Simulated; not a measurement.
Entries from a set of simulations; values are calculated unless marked as measured. Some values are withheld and marked by numbers in brackets.

```json
{"subject": "Fe wire along [100], 12 atoms a period: bands along the axis", "lattice_ang": [[12.46, 0.0, 0.0], [0.0, 12.46, 0.0], [0.0, 0.0, 2.7056]], "atoms": [["Fe", 0.3866, 0.2722, 1.0], ["Fe", 0.3841, 0.5, 0.0], ["Fe", 0.3866, 0.7278, 1.0], ["Fe", 0.6134, 0.2722, 1.0], ["Fe", 0.6159, 0.5, 0.0], ["Fe", 0.6134, 0.7278, 1.0], ["Fe", 0.2722, 0.3866, 0.5], ["Fe", 0.2722, 0.6134, 0.5], ["Fe", 0.5, 0.3841, 0.5], ["Fe", 0.5, 0.6159, 0.5], ["Fe", 0.7278, 0.3866, 0.5], ["Fe", 0.7278, 0.6134, 0.5]], "method": "DFT PBE, plane waves, PAW; relaxation of a wire's period; PAW set soft_1 (and 1 further level or step)", "program": "unnamed code", "settings_of_one_run": "cutoff 420 eV, 1×1×29 k-mesh, Fermi-Dirac occupations, smearing width 0.05 eV, collinear spin, PAW set soft 1, starting moments 2.4 2.4 2.4 2.4 2.4 2.4 2.4 2.4 2.4 2.4 2.4 2.4 μB", "cost": "2 runs, 4.1 min in all on 4 threads of Intel Xeon Platinum 8488C (Sapphire Rapids), shared host (the runs of this entry)", "notes": "The run is spin-polarised, with a total moment of 33.48 μB a cell (absolute 34.59). Values taken over the cell’s volume include its vacuum. No search over magnetic orders was made; another may lie lower.", "results": {"cell_length_pbe": "2.706 Å", "absolute_moment_pbe": "34.6 μB", "ballistic_conductance_by_band_crossings_a_lower_bound_pbe": "[1]"}}
```

Fill in the bracketed values.

[1] ballistic conductance by band crossings, a lower bound, PBE (Fe wire along [100], 12 atoms a period): 9 G₀. Under PBE the cell's length is 2.71 Å, the absolute moment is 34.60 μB a cell, and the bands cross the Fermi level 18 times between Γ and Z, which gives a perfect wire at least 9 G₀ (opposite crossings within one step of the path cancel in such a count).

[Logs are printed without paths, hosts, clocks, repeated set-up lines and the standing remarks that a program may print on its own settings, such as how far it seeks lower states.]

[Hosts, paths, dates, database ids (printed as entryN), source tags and the programs' standing remarks are cut or masked in the printed files.]
